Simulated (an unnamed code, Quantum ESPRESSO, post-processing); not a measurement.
# Zr2CO2 MXene, 1 layer in a field-effect set-up, part 4 of 8

Aim: where the induced charge goes and how the bands change when Zr2CO2 MXene, 1 layer is doped by a gate.

Quantum ESPRESSO 7.5; plane-wave DFT, LDA, GBRV ultrasoft pseudopotentials; geometry by the unnamed code with PAW datasets.

So far. Step 3 (Ground state: neutral sheet, no gate): The run needed 24 iterations to bring the estimated error under 1e-07 Ry. Step 6 (Band structure: neutral sheet, no gate): Along this path the valence top lies at Γ and the conduction bottom at M.

## (7) Ground state: charge -0.0375 e against a gate

gate = .true. adds a charged plate at zgate that balances tot_charge; a barrier (block_1 to block_2, block_height) keeps the electrons off it, and dipfield leaves the far side free of field. Negative tot_charge adds electrons. The total energies that the log prints beside a gate are not used here.

Contents of g1.in:

```
&control
  prefix = 'g1'
  outdir = './out'
  pseudo_dir = './pseudo'
  calculation = 'scf'
  tprnfor = .true.
  tefield = .true.
  dipfield = .true.
  gate = .true.
/
&system
  ibrav = 0
  nat = 5
  ntyp = 3
  ecutwfc = 40
  ecutrho = 200
  occupations = 'smearing'
  smearing = 'fd'
  degauss = 0.004
  edir = 3
  emaxpos = 0.20319
  eopreg = 0.01
  eamp = 0.0
  zgate = 0.21519
  block = .true.
  block_1 = 0.140986
  block_2 = 0.289393
  block_height = 2.0
  tot_charge = -0.0375
  nbnd = 26
/
&electrons
  conv_thr = 1e-07
  mixing_beta = 0.4
  electron_maxstep = 120
  mixing_mode = 'local-TF'
  startingpot = 'file'
/
ATOMIC_SPECIES
  O   15.9990  o_lda_v1.2.uspp.F.UPF
  Zr  91.2240  zr_lda_v1.uspp.F.UPF
  C   12.0110  c_lda_v1.2.uspp.F.UPF
CELL_PARAMETERS angstrom
  3.30646442790344 0.00000000000000 0.00000000000000
  -1.65323221395172 2.86348219127396 -0.00000000000000
  0.00000000000000 -0.00000000000000 26.95294679560000
ATOMIC_POSITIONS crystal
  O   0.333333333333 0.666666666667 0.414028247338
  Zr  0.666666666667 0.333333333333 0.448126982311
  C   -0.000000000000 -0.000000000000 0.499999872189
  Zr  0.333333333333 0.666666666667 0.551873119833
  O   0.666666666667 0.333333333333 0.585971778329
K_POINTS automatic
  12 12 1 0 0 0
```

Started as:

```sh
cp -r out/g0.save out/g1.save
OMP_NUM_THREADS=1 mpirun -n 4 pw.x -nk 4 -in g1.in > g1.out
```

What it wrote:

```text
[banner, memory and clock lines left out]
Program PWSCF v.7.5 starts
[citation notice left out]

[...]
Message from routine setup:
[...]
bravais-lattice index     =            0
     lattice parameter (alat)  =       6.2483  a.u.
     unit-cell volume          =    1722.1112 (a.u.)^3
     number of atoms/cell      =            5
     number of atomic types    =            3
     number of electrons       =        40.04
     number of Kohn-Sham states=           26
     kinetic-energy cutoff     =      40.0000  Ry
     charge density cutoff     =     200.0000  Ry
     scf convergence threshold =      1.0E-07
     mixing beta               =       0.4000
     number of iterations used =            8  local-TF  mixing
     Exchange-correlation= SLA  PZ   NOGX NOGC
                           (   1   1   0   0   0   0   0)

[...]
PseudoPot. # 1 for O  read from file:
     ./pseudo/o_lda_v1.2.uspp.F.UPF
     Pseudo is Ultrasoft + core correction, Zval =  6.0
     Generated by new atomic code, or converted to UPF format
     Using radial grid of  737 points,  5 beta functions with:
                l(1) =   0
                l(2) =   0
                l(3) =   1
                l(4) =   1
                l(5) =   2
     Q(r) pseudized with  8 coefficients,  rinner =    0.900   0.900   0.900
                                                       0.900   0.900

     PseudoPot. # 2 for Zr read from file:
     ./pseudo/zr_lda_v1.uspp.F.UPF
     Pseudo is Ultrasoft + core correction, Zval = 12.0
     Generated by new atomic code, or converted to UPF format
     Using radial grid of  887 points,  6 beta functions with:
                l(1) =   0
                l(2) =   0
                l(3) =   1
                l(4) =   1
                l(5) =   2
                l(6) =   2
     Q(r) pseudized with  6 coefficients,  rinner =    1.200   1.200   1.200
                                                       1.200   1.200

     PseudoPot. # 3 for C  read from file:
     ./pseudo/c_lda_v1.2.uspp.F.UPF
     Pseudo is Ultrasoft + core correction, Zval =  4.0
     Generated by new atomic code, or converted to UPF format
     Using radial grid of  721 points,  4 beta functions with:
                l(1) =   0
                l(2) =   0
                l(3) =   1
                l(4) =   1
     Q(r) pseudized with  8 coefficients,  rinner =    1.100   1.100   1.100

     atomic species   valence    mass     pseudopotential
     O                 6.00    15.99900     O ( 1.00)
     Zr               12.00    91.22400     Zr( 1.00)
     C                 4.00    12.01100     C ( 1.00)

      6 Sym. Ops. (no inversion) found

                                    s                        frac. trans.

      isym =  1     identity

 cryst.   s( 1) = (     1          0          0      )
                  (     0          1          0      )
                  (     0          0          1      )

 cart.    s( 1) = (  1.0000000  0.0000000  0.0000000 )
                  (  0.0000000  1.0000000  0.0000000 )
                  (  0.0000000  0.0000000  1.0000000 )

      isym =  2     120 deg rotation - cryst. axis [0,0,1]

 cryst.   s( 2) = (     0          1          0      )
                  (    -1         -1          0      )
                  (     0          0          1      )

 cart.    s( 2) = ( -0.5000000 -0.8660254  0.0000000 )
                  (  0.8660254 -0.5000000  0.0000000 )
                  (  0.0000000  0.0000000  1.0000000 )

      isym =  3     120 deg rotation - cryst. axis [0,0,-1]

 cryst.   s( 3) = (    -1         -1          0      )
                  (     1          0          0      )
                  (     0          0          1      )

 cart.    s( 3) = ( -0.5000000  0.8660254  0.0000000 )
                  ( -0.8660254 -0.5000000  0.0000000 )
                  (  0.0000000  0.0000000  1.0000000 )

      isym =  4     inv. 180 deg rotation - cart. axis [1,0,0]

 cryst.   s( 4) = (    -1          0          0      )
                  (     1          1          0      )
                  (     0          0          1      )

 cart.    s( 4) = ( -1.0000000  0.0000000  0.0000000 )
                  (  0.0000000  1.0000000  0.0000000 )
                  (  0.0000000  0.0000000  1.0000000 )

      isym =  5     inv. 180 deg rotation - cryst. axis [0,1,0]

 cryst.   s( 5) = (     1          1          0      )
                  (     0         -1          0      )
                  (     0          0          1      )

 cart.    s( 5) = (  0.5000000  0.8660254  0.0000000 )
                  (  0.8660254 -0.5000000  0.0000000 )
                  (  0.0000000  0.0000000  1.0000000 )

      isym =  6     inv. 180 deg rotation - cryst. axis [1,1,0]

 cryst.   s( 6) = (     0         -1          0      )
                  (    -1          0          0      )
                  (     0          0          1      )

 cart.    s( 6) = (  0.5000000 -0.8660254  0.0000000 )
                  ( -0.8660254 -0.5000000  0.0000000 )
                  (  0.0000000  0.0000000  1.0000000 )

[...]
number of k points=    19  Fermi-Dirac smearing, width (Ry)=  0.0040
[...]
Dense  grid:    82111 G-vectors     FFT dimensions: (  30,  30, 240)

     Smooth grid:    59053 G-vectors     FFT dimensions: (  25,  25, 216)

[...]
Dipole               -0.3453 Ry au,         -0.8777 Debye
[...]
total energy              =    -279.96945283 Ry
     estimated scf accuracy    <       0.00000100 Ry

     iteration # 15     ecut=    40.00 Ry     beta= 0.40
[...]
[...]
------------------
[...]
negative rho (up, down):  1.253E-01 0.000E+00

[...]
Dipole               -0.3451 Ry au,         -0.8773 Debye
[...]
total energy              =    -279.96945286 Ry
     estimated scf accuracy    <       0.00000047 Ry

     iteration # 16     ecut=    40.00 Ry     beta= 0.40
[...]
[...]
------------------
[...]
negative rho (up, down):  1.253E-01 0.000E+00

[...]
Dipole               -0.3452 Ry au,         -0.8773 Debye
[...]
total energy              =    -279.96945287 Ry
     estimated scf accuracy    <       0.00000012 Ry

     iteration # 17     ecut=    40.00 Ry     beta= 0.40
[...]
[...]
------------------
[...]
negative rho (up, down):  1.252E-01 0.000E+00

[...]
Dipole               -0.3459 Ry au,         -0.8792 Debye
[...]
End of self-consistent calculation

          k = 0.0000 0.0000 0.0000 (  7375 PWs)   bands (ev):

   -49.4913 -49.4231 -27.9003 -27.5520 -27.3091 -27.3091 -27.2449 -27.2449
   -18.7664 -18.5939 -10.2892  -6.1062  -5.8280  -5.8280  -5.4910  -5.4910
    -5.0764  -2.0703  -0.8473  -0.8473   0.9218   0.9218   1.3818   2.3207
     2.3207   3.1450

     occupation numbers
     1.0000   1.0000   1.0000   1.0000   1.0000   1.0000   1.0000   1.0000
     1.0000   1.0000   1.0000   1.0000   1.0000   1.0000   1.0000   1.0000
     1.0000   1.0000   1.0000   1.0000   0.0000   0.0000   0.0000   0.0000
     0.0000   0.0000

          k = 0.0000 0.0962 0.0000 (  7377 PWs)   bands (ev):

   -49.4856 -49.4180 -27.8826 -27.5653 -27.3596 -27.3218 -27.3036 -27.2549
   -18.7229 -18.5564 -10.2998  -6.0691  -5.8051  -5.7613  -5.5403  -5.4406
    -4.9604  -1.9382  -1.3933  -1.1103   0.9236   1.2466   1.4632   2.3608
     2.4948   3.1028

     occupation numbers
     1.0000   1.0000   1.0000   1.0000   1.0000   1.0000   1.0000   1.0000
     1.0000   1.0000   1.0000   1.0000   1.0000   1.0000   1.0000   1.0000
     1.0000   1.0000   1.0000   1.0000   0.0000   0.0000   0.0000   0.0000
     0.0000   0.0000

[...]
the Fermi energy is     0.0179 ev

!    total energy              =    -279.96945284 Ry
     estimated scf accuracy    <       0.00000005 Ry
     smearing contrib. (-TS)   =      -0.00035343 Ry
     internal energy E=F+TS    =    -279.96909941 Ry

     The total energy is F=E-TS. E is the sum of the following terms:
     one-electron contribution =   -3099.89732423 Ry
     hartree contribution      =    1552.97151451 Ry
     xc contribution           =     -53.42144321 Ry
     ewald contribution        =    1326.04801765 Ry
     electric field correction =       0.00087307 Ry
     gate field correction     =      -5.67073721 Ry

     convergence has been achieved in  17 iterations

     negative rho (up, down):  1.252E-01 0.000E+00

     Forces acting on atoms (cartesian axes, Ry/au):

     atom    1 type  1   force =     0.00000000    0.00000000    0.01068961
     atom    2 type  2   force =     0.00000000   -0.00000000    0.01479238
     atom    3 type  3   force =     0.00000000    0.00000000   -0.00428122
     atom    4 type  2   force =     0.00000000   -0.00000000    0.00093113
     atom    5 type  1   force =     0.00000000    0.00000000   -0.02213189
     The non-local contrib.  to forces
     atom    1 type  1   force =     0.00000000   -0.00000000    0.59183694
     atom    2 type  2   force =     0.00000000    0.00000000    0.07830910
     atom    3 type  3   force =     0.00000000    0.00000000   -0.00721068
     atom    4 type  2   force =     0.00000000    0.00000000   -0.07633393
     atom    5 type  1   force =     0.00000000   -0.00000000   -0.64884052
     The ionic contribution  to forces
     atom    1 type  1   force =     0.00000000   -0.00000000  -52.76369270
     atom    2 type  2   force =    -0.00000000    0.00000000  -58.06352106
     atom    3 type  3   force =     0.00000000    0.00000000   -0.00002411
     atom    4 type  2   force =     0.00000000   -0.00000000   58.06356617
     atom    5 type  1   force =    -0.00000000    0.00000000   52.76367171
     The local contribution  to forces
     atom    1 type  1   force =     0.00000000   -0.00000000   52.10333540
     atom    2 type  2   force =    -0.00000000    0.00000000   57.85863057
     atom    3 type  3   force =     0.00000000   -0.00000000   -0.04114895
     atom    4 type  2   force =     0.00000000   -0.00000000  -58.10853159
     atom    5 type  1   force =    -0.00000000    0.00000000  -52.19050014
     The core correction contribution to forces
     atom    1 type  1   force =     0.00000000   -0.00000000   -0.00157764
     atom    2 type  2   force =     0.00000000   -0.00000000   -0.00848490
     atom    3 type  3   force =    -0.00000000   -0.00000000    0.00005101
     atom    4 type  2   force =    -0.00000000    0.00000000    0.00805135
     atom    5 type  1   force =    -0.00000000    0.00000000    0.00194788
     The Hubbard contrib.    to forces
     atom    1 type  1   force =     0.00000000    0.00000000    0.00000000
     atom    2 type  2   force =     0.00000000    0.00000000    0.00000000
     atom    3 type  3   force =     0.00000000    0.00000000    0.00000000
     atom    4 type  2   force =     0.00000000    0.00000000    0.00000000
     atom    5 type  1   force =     0.00000000    0.00000000    0.00000000
     The SCF correction term to forces
     atom    1 type  1   force =    -0.00000000   -0.00000000    0.00005465
     atom    2 type  2   force =    -0.00000000    0.00000000   -0.00012626
     atom    3 type  3   force =     0.00000000    0.00000000   -0.00020962
     atom    4 type  2   force =     0.00000000   -0.00000000   -0.00110270
     atom    5 type  1   force =     0.00000000    0.00000000   -0.00038622

     Gate contribution to forces:
     atom    1 type  1   force =    -0.00000000    0.00000000    0.05036932
     atom    2 type  2   force =    -0.00000000    0.00000000    0.08933262
     atom    3 type  3   force =    -0.00000000    0.00000000    0.02399371
     atom    4 type  2   force =    -0.00000000    0.00000000    0.05462952
     atom    5 type  1   force =    -0.00000000    0.00000000    0.02161176

     Total force =     0.029019     Total SCF correction =     0.001195

[...]
```

Numbers from this step:

```
Fermi energy : 0.0179 eV
```

The run needed 17 iterations to bring the estimated error under 1e-07 Ry.

## (8) Valence density

Contents of g1.rho.in:

```
&inputpp
  prefix = 'g1'
  outdir = './out'
  filplot = 'g1.rho.dat'
  plot_num = 0
/
```

Started as:

```sh
OMP_NUM_THREADS=1 mpirun -n 4 pp.x -in g1.rho.in > g1.rho.out
```

Read from the output:

```
electrons by integration : 40.04 e
```

The density integrates to 40.038 electrons, as the 40.04 of the input ask.

## (9) Electrostatic potential

The potential should show the barrier, the kink at the plate, the step of the dipole correction and a flat far side.

Contents of g1.pot.in:

```
&inputpp
  prefix = 'g1'
  outdir = './out'
  filplot = 'g1.pot.dat'
  plot_num = 11
/
```

Started as:

```sh
OMP_NUM_THREADS=1 mpirun -n 4 pp.x -in g1.pot.in > g1.pot.out
```

What it wrote:

```text
[banner, memory and clock lines left out]
Program POST-PROC v.7.5 starts
[citation notice left out]

[...]
./out/g1.save/

[...]
negative rho (up, down):  1.252E-01 0.000E+00

     Adding external electric field

     Computed dipole along edir(3) :
        Dipole               -0.3459 Ry au,         -0.8792 Debye
        Dipole field         -0.0025 Ry au,

        Potential amp.        0.2545 Ry
        Total length         50.4244 bohr

     Calling punch_plot, plot_num =  11

     Adding external electric field

     Computed dipole along edir(3) :
        Dipole               -0.3459 Ry au,         -0.8792 Debye
        Dipole field         -0.0025 Ry au,

        Potential amp.        0.2545 Ry
        Total length         50.4244 bohr

     Writing data to file  g1.pot.dat
     Message from routine chdens:
     namelist plot not found or invalid, exiting
```

Electrostatic potential energy of an electron, with the sawtooth; zero at the Fermi level. Table of potential energy, planar mean by z:

z (Å), potential energy, planar mean (eV) and a bar from the least value:
```
        0        4.9 ################
        1        4.9 ################
        2        4.9 ################
        3        4.9 ################
        4       25.1 ##########################
        5       32.1 ##############################
        6       28.7 ############################
        7       29.5 #############################
        8        3.0 ###############
        9        3.7 ###############
       10        3.9 ###############
       11       -7.5 #########
       12      -25.5 
       13       -5.3 ###########
       14       -5.4 ##########
       15      -24.8 
       16       -6.2 ##########
       17        4.5 ################
       18        4.9 ################
       19        4.9 ################
       20        4.9 ################
       21        4.9 ################
       22        4.9 ################
       23        4.9 ################
       24        4.9 ################
       25        4.9 ################
       26        4.9 ################
```

## (10) Induced charge

The planar mean oscillates, so the rows of the table below give means over windows of 1 Å about each position, cut where the curve ends. Its maxima inside the range that stand out by 2 % of the span (Å: e/Å³): 10.4: 0.00253, 11.3: 0.00135, 12.8: 4.0e-4, 14.9: 8.9e-5, 15.5: 6.8e-5, 16.2: 1.4e-4. Its minima: 11.1: 0.00105, 11.9: 1.4e-5, 14.4: -1.8e-4, 15.3: -4.3e-6, 15.8: -8.4e-5.

The planar mean by z; means over each step:

z (Å), planar mean (e/Å³) and a bar from the least value:
```
        6    0.00000 #
        7    0.00000 #
        8    0.00002 #
        9    0.00028 ######
       10    0.00166 ##############################
       11    0.00154 ############################
       12    0.00018 ####
       13    0.00025 #####
       14   -0.00004 
       15    0.00002 #
       16    0.00005 #
       17    0.00002 #
       18    0.00000 #
```

Running integral, electrons below z against z:

```
z (Å)  running integral, electrons below z (e/Å²)
    6                                     -2.4e-8
    7                                     -4.5e-7
    8                                     -6.6e-7
    9                                      9.1e-5
   10                                      9.5e-4
   11                                     0.00297
   12                                     0.00364
   13                                     0.00385
   14                                     0.00394
   15                                     0.00389
   16                                     0.00390
   17                                     0.00396
   18                                     0.00396
   19                                     0.00396
   20                                     0.00396
   21                                     0.00396
   22                                     0.00396
   23                                     0.00396
   24                                     0.00396
   25                                     0.00396
   26                                     0.00396
```

(Part 4 of 8 ends here.)

[Logs are printed without paths, hosts, clocks, repeated set-up lines and the standing remarks that a program may print on its own settings, such as how far it seeks lower states.]

[Hosts, paths, dates, database ids (printed as entryN), source tags and the programs' standing remarks are cut or masked in the printed files.]

[Maps of the electrostatic potential energy from the unnamed code leave out the sawtooth potential of an applied field or a dipole correction, so their vacuum need not be flat; planar profiles and work functions include it.]
